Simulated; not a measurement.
# Current across vacuum gaps: Pd(111) / 4.0 Å vacuum / Pd(111) and others, part 2 of 2

Wanted: the decay constant and apparent barrier from a series of gaps about Pd(111) / 4.0 Å vacuum / Pd(111).

unnamed code; plane-wave DFT, PBE, PAW files; density and current solved under bias between two reservoirs (Landauer), atoms on ideal sites; PAW set soft_1.

So far. Step 2 (The sweep at 4.0 Å): I/V at 0.4 V is 0.2157 G0 per cell.

## Step 3: The sweep at 5.5 Å, gap 5.5 A, plane to plane

The electrodes are moved to 5.5 Å; the physical settings stay.

The cell differs from the one that the last finished run ended in (c 62.916 → 64.416 Å).

File input.yaml:

```yaml
crystal:
  lattice:
    - [2.7505039575, 0.0, 0.0]
    - [-1.3752519787, 2.3820063004, 0.0]
    - [0.0, 0.0, 64.4155415419]
  atoms:
    - { symbol: Pd, position: [0.0, 0.0, 0.1086694272] }
    - { symbol: Pd, position: [0.3333333333, 0.6666666667, 0.1435333284] }
    - { symbol: Pd, position: [0.6666666667, 0.3333333333, 0.1783972296] }
    - { symbol: Pd, position: [0.0, 0.0, 0.2132611308] }
    - { symbol: Pd, position: [0.3333333333, 0.6666666667, 0.248125032] }
    - { symbol: Pd, position: [0.6666666667, 0.3333333333, 0.2829889332] }
    - { symbol: Pd, position: [0.0, 0.0, 0.3178528345] }
    - { symbol: Pd, position: [0.3333333333, 0.6666666667, 0.3527167357] }
    - { symbol: Pd, position: [0.6666666667, 0.3333333333, 0.3875806369] }
    - { symbol: Pd, position: [0.0, 0.0, 0.4224445381] }
    - { symbol: Pd, position: [0.3333333333, 0.6666666667, 0.4573084393] }
    - { symbol: Pd, position: [0.0, 0.0, 0.5426915607] }
    - { symbol: Pd, position: [0.3333333333, 0.6666666667, 0.5775554619] }
    - { symbol: Pd, position: [0.6666666667, 0.3333333333, 0.6124193631] }
    - { symbol: Pd, position: [0.0, 0.0, 0.6472832643] }
    - { symbol: Pd, position: [0.3333333333, 0.6666666667, 0.6821471655] }
    - { symbol: Pd, position: [0.6666666667, 0.3333333333, 0.7170110668] }
    - { symbol: Pd, position: [0.0, 0.0, 0.751874968] }
    - { symbol: Pd, position: [0.3333333333, 0.6666666667, 0.7867388692] }
    - { symbol: Pd, position: [0.6666666667, 0.3333333333, 0.8216027704] }
    - { symbol: Pd, position: [0.0, 0.0, 0.8564666716] }
    - { symbol: Pd, position: [0.3333333333, 0.6666666667, 0.8913305728] }
kpoints:
  mp_grid: { grid: [8, 8, 1] }
hamiltonian:
  xc: pbe
  pseudopotentials: { kind: paw, paw: { folder: soft_1 } }
scf:
  occupations: { method: fermi_dirac, width: 0.1 }
  max_iter: 80
output:
  current_voltage:
    leads: [[4, 5], [15, 16]]
    bias: [0.4, 0.8]
    kmesh: [24, 24]
    de: 0.036
    electrode_ends: [10, 11]
  write_potential: true
  write_density: true
  volumetric_format: npy
```

On the command line:

```console
dft run input.yaml --threads 4 --pin off --max-ram 15360MiB --backend cpu --events-out ev --progress --plain --runs-dir out
```

Numbers of over 12 decimals in the logs are rounded to 6 here.

The program printed:

```text
[...]
Crystal: 22 atoms, lattice volume = 422.032 Å³
Basis set: ecut = 420 eV, 8261 PW (Γ)
Bands: 238, of which v1, the nominal top of the filled ones, is band 198 counted from 1 (197 counted from 0)
Symmetry: 12 space group operations
[...]
k-points: 10 of 64
[...]
SCF iter   1: F=—  HF=-153422.446323 eV  |F-HF|=—  |Δ(HF+E_count)|=         —  Δρ=1.38e-1  dr2=1.21e2  ethr=3.10e-3  ⟨swp⟩=5.6  Hψ=9216  notcnv=0  defer=85
[...]
SCF iter  13: F=-153402.040549 eV  HF=-153402.040549 eV  |F-HF|=6.19e-8  |Δ(HF+E_count)|=   1.16e-8  Δρ=2.14e-6  dr2=6.69e-8  ethr=2.53e-11  ⟨swp⟩=12.0  Hψ=9836  notcnv=0
SCF 1 converged in 13 iterations: F = -153402.040549 eV  dr2 = 6.69e-8
[...]
bias +0 V, iteration  1: dr2 1.83e-1 eV, mean Fermi level 13.9473 eV
bias +0 V, iteration  2: dr2 4.15e-3 eV, mean Fermi level 13.9454 eV
bias +0 V, iteration  3: dr2 2.42e-3 eV, mean Fermi level 13.9477 eV
bias +0 V, iteration  4: dr2 2.49e-4 eV, mean Fermi level 13.9469 eV
bias +0 V, iteration  5: dr2 5.12e-5 eV, mean Fermi level 13.9472 eV
bias +0 V, iteration  6: dr2 6.24e-6 eV, mean Fermi level 13.9472 eV
bias +0 V, iteration  7: dr2 9.98e-7 eV, mean Fermi level 13.9472 eV
bias +0 V, iteration  8: dr2 2.35e-7 eV, mean Fermi level 13.9472 eV
bias +0 V, iteration  9: dr2 3.61e-8 eV, mean Fermi level 13.9472 eV
bias +0.4 V, iteration  1: dr2 1.64e3 eV, mean Fermi level 13.9773 eV
bias +0.4 V, iteration  2: dr2 2.84e2 eV, mean Fermi level 13.9422 eV
bias +0.4 V, iteration  3: dr2 4.37e0 eV, mean Fermi level 13.9542 eV
bias +0.4 V, iteration  4: dr2 3.29e-1 eV, mean Fermi level 13.9486 eV
bias +0.4 V, iteration  5: dr2 1.24e-3 eV, mean Fermi level 13.9475 eV
bias +0.4 V, iteration  6: dr2 2.31e-3 eV, mean Fermi level 13.9475 eV
bias +0.4 V, iteration  7: dr2 3.68e-5 eV, mean Fermi level 13.9477 eV
bias +0.4 V, iteration  8: dr2 1.52e-5 eV, mean Fermi level 13.9476 eV
bias +0.4 V, iteration  9: dr2 1.05e-6 eV, mean Fermi level 13.9476 eV
bias +0.4 V, iteration 10: dr2 1.24e-7 eV, mean Fermi level 13.9476 eV
bias +0.4 V, iteration 11: dr2 7.38e-8 eV, mean Fermi level 13.9476 eV
bias +0.8 V, iteration  1: dr2 7.41e-4 eV, mean Fermi level 13.9480 eV
bias +0.8 V, iteration  2: dr2 1.32e-3 eV, mean Fermi level 13.9470 eV
bias +0.8 V, iteration  3: dr2 8.67e-4 eV, mean Fermi level 13.9468 eV
bias +0.8 V, iteration  4: dr2 7.87e-5 eV, mean Fermi level 13.9469 eV
bias +0.8 V, iteration  5: dr2 9.78e-6 eV, mean Fermi level 13.9469 eV
bias +0.8 V, iteration  6: dr2 4.58e-5 eV, mean Fermi level 13.9469 eV
bias +0.8 V, iteration  7: dr2 8.21e-6 eV, mean Fermi level 13.9469 eV
bias +0.8 V, iteration  8: dr2 5.41e-7 eV, mean Fermi level 13.9469 eV
bias +0.8 V, iteration  9: dr2 1.71e-7 eV, mean Fermi level 13.9469 eV
bias +0.8 V, iteration 10: dr2 6.19e-8 eV, mean Fermi level 13.9469 eV
transmission: 206 of 2013 steps passed
transmission: 404 of 2013 steps passed
[...]
transmission: 2135 of 2135 steps passed
[...]
SCF converged after 13 iterations
Free energy (F): -153402.040549 eV
[...]
Internal energy: -153400.662367 eV  (E = F + TS)
E sigma→0 (E₀):  -153401.351458 eV
Entropy (-TS):   -1.378182 eV (-62.645 meV/atom)
Fermi energy:    13.944228 eV
[...]
--- Band table (eV; the first three rows and the last of 10) ---
  k-point 0: bands = [... 194 lower, 13.1987, 13.1987, 13.1987, 13.1987, 13.2566, 13.3275, 13.4403, 13.4403, ... 36 higher]
  k-point 1: bands = [... 194 lower, 12.9834, 13.0130, 13.0131, 13.0232, 13.2205, 13.2205, 13.2892, 13.3287, ... 36 higher]
  k-point 2: bands = [... 194 lower, 13.1492, 13.1492, 13.2728, 13.2728, 13.3949, 13.4207, 13.4819, 13.4820, ... 36 higher]
  k-point 9: bands = [... 194 lower, 13.8832, 13.8832, 13.8971, 13.8973, 18.7639, 18.7639, 18.8213, 18.8215, ... 36 higher]
--- Current–voltage curve ---
[...]
electrodes : end at 29.46 and 34.96 Å
  density    : 277 bands, filled at a thermal energy of 1.000e-1 eV; current at 300 K
[...]
+0.4     5.1905e-7           4.9143e-7            5.1817e-7      8.6707e-10     +0.398           5.30e-3           25.9   11
[...]
At 0 V the conductance is 1.1520e-6 S, 1.7584e13 S/m².
```

The job ended after 9.7 min (4 threads of Arm Neoverse V1, shared host; peak memory 3.5 GiB).

Numbers from this step:

```yaml
free_energy: -153402.0405 eV
energy_at_zero_smearing: -153401.3515 eV
fermi_energy: 13.94 eV
conductance_at_0_v: 1.76e13 S/m²
conductance_at_0_v_per_cell: 0.01487 G₀
current_at_0p4_v: 5.19e-7 A
voltage_drop_at_0p4_v: 0.3979 V
current_at_0p8_v: 1.13e-6 A
voltage_drop_at_0p8_v: 0.7954 V
i_v_at_the_lowest_positive_bias_per_cell: 0.01675 G₀
```

Cell area 6.552 Å². The current through one cell, I by bias:

```tsv
bias (V)	current through one cell, I (μA)
0.000	0
0.400	0.519
0.800	1.13
```

Curves for up to five of the biases; the window between the two Fermi levels is ±V/2. Table of transmission per spin, zone mean by energy, zero at the mean Fermi level; read off at these points:

```tsv
energy (eV)	0 V	0.4 V	0.8 V
-0.684	-	-	0.0204
-0.612	-	-	0.0206
-0.540	-	-	0.0190
-0.504	-	-	0.0323
-0.432	-	0.0246	0.0163
-0.360	-	0.0212	0.0174
-0.288	0.0237	0.0183	0.0191
-0.216	0.0214	0.0155	0.0185
-0.180	0.0203	0.0168	0.0185
-0.108	0.0180	0.0181	0.0173
-0.036	0.0149	0.0170	0.0167
0.000	0.0146	0.0169	0.0169
0.036	0.0146	0.0169	0.0197
0.108	0.0148	0.0161	0.0196
0.180	0.0152	0.0155	0.0190
0.216	0.0155	0.0158	0.0189
0.288	0.0162	0.0163	0.0184
0.360	-	0.0171	0.0177
0.432	-	0.0180	0.0183
0.504	-	-	0.0190
0.540	-	-	0.0193
0.612	-	-	0.0204
0.684	-	-	0.0217
```

Open channels of the leads at 0 V, zone mean against energy, zero at the Fermi level:

```tsv
energy (eV)	channels left	channels right
-0.288	1.95	1.95
-0.252	1.96	1.96
-0.216	1.90	1.90
-0.180	1.90	1.90
-0.144	1.90	1.90
-0.108	1.78	1.78
-0.072	1.67	1.67
-0.036	1.37	1.37
0.000	1.25	1.25
0.036	1.09	1.09
0.072	1.09	1.09
0.108	0.908	0.908
0.144	0.856	0.856
0.180	0.908	0.908
0.216	0.679	0.679
0.252	0.601	0.601
0.288	0.502	0.502
```

Table of Hartree potential energy less that at 0 V, planar mean by z:

```tsv
z (Å)	0.4 V (eV)	0.8 V (eV)
0	-0.00278	-0.00238
2	0.0710	0.144
4	0.145	0.291
6	0.200	0.399
8	0.200	0.399
10	0.200	0.400
12	0.200	0.399
14	0.200	0.399
16	0.200	0.399
18	0.200	0.398
20	0.199	0.397
22	0.199	0.397
24	0.199	0.397
26	0.199	0.397
28	0.198	0.395
30	0.201	0.400
32	0.0331	0.0746
34	-0.195	-0.388
36	-0.196	-0.392
38	-0.199	-0.398
40	-0.199	-0.398
42	-0.199	-0.399
44	-0.199	-0.400
46	-0.199	-0.400
48	-0.199	-0.399
50	-0.199	-0.399
52	-0.199	-0.399
54	-0.199	-0.400
56	-0.200	-0.401
58	-0.200	-0.401
60	-0.163	-0.323
62	-0.0917	-0.179
64	-0.0181	-0.0328
```

I/V at 0.4 V is 0.01675 G0 per cell, against 0.2157 at 4 Å.

By hand for the two widest gaps: β = ln(0.216/0.0167) / (5.5 − 4) Å = 1.70 Å⁻¹, and ħ²β²/8m = 0.9525 eV Å² × β² = 2.77 eV.

## Step 4: Differences of the sweep at 4.0 Å

This step: plane-wave DFT, PBE, PAW files; density and current solved under bias between two reservoirs (Landauer), differences of the sweep; PAW set soft_1.

Table of dI/dV by differences by bias:

```tsv
bias (V)	dI/dV by differences (G0 a cell)
0.200	0.216
0.600	0.226
```

## Step 5: Differences of the sweep at 5.5 Å

dI/dV by differences against bias:

```tsv
bias (V)	dI/dV by differences (G0 a cell)
0.200	0.0167
0.600	0.0198
```

## Step 6: Fit against the gap

This step: plane-wave DFT, PBE, PAW files; density and current solved under bias between two reservoirs (Landauer), atoms on ideal sites; fit of ln against the gap; PAW set soft_1.

Conductance at 0 V against gap:

```tsv
gap (Å)	conductance at 0 V (S/m²)
4.000	2.5e14
5.500	1.8e13
```

Table of current at 0.8 V by gap:

```tsv
gap (Å)	current at 0.8 V (μA)
4.000	13.7
5.500	1.13
```

## Step 7: What came out

| Quantity | Value |
| --- | --- |
| I/V at 0.4 V, gap 4 Å | 0.2157 G0 per cell |
| I/V at 0.4 V, gap 5.5 Å | 0.01675 G0 per cell |
| decay constant β between the two widest gaps | 1.70 Å⁻¹ |
| apparent barrier ħ²β²/8m from the widest gaps | 2.77 eV |

What this shows: Between the two widest gaps the current (at 0.4 V) falls by a factor of 5.5 per ångström (β = 1.7 Å⁻¹), an apparent barrier of 2.8 eV. The gaps are counted from plane to plane of nuclei. An apparent barrier under the work function is expected while the two surface potentials overlap. At 0.8 V the share of the bias that falls between the cuts in the two leads rises from 93 % at 4 Å to 99.4 % at 5.5 Å. On every other k-point the current at 5.5 Å differs by up to 5.3 % (at 0.4 V), a sign, though no proof, that the mesh serves.

[Logs are printed without paths, hosts, clocks, repeated set-up lines and the standing remarks that a program may print on its own settings, such as how far it seeks lower states.]

[Hosts, paths, dates, database ids (printed as entryN), source tags and the programs' standing remarks are cut or masked in the printed files.]
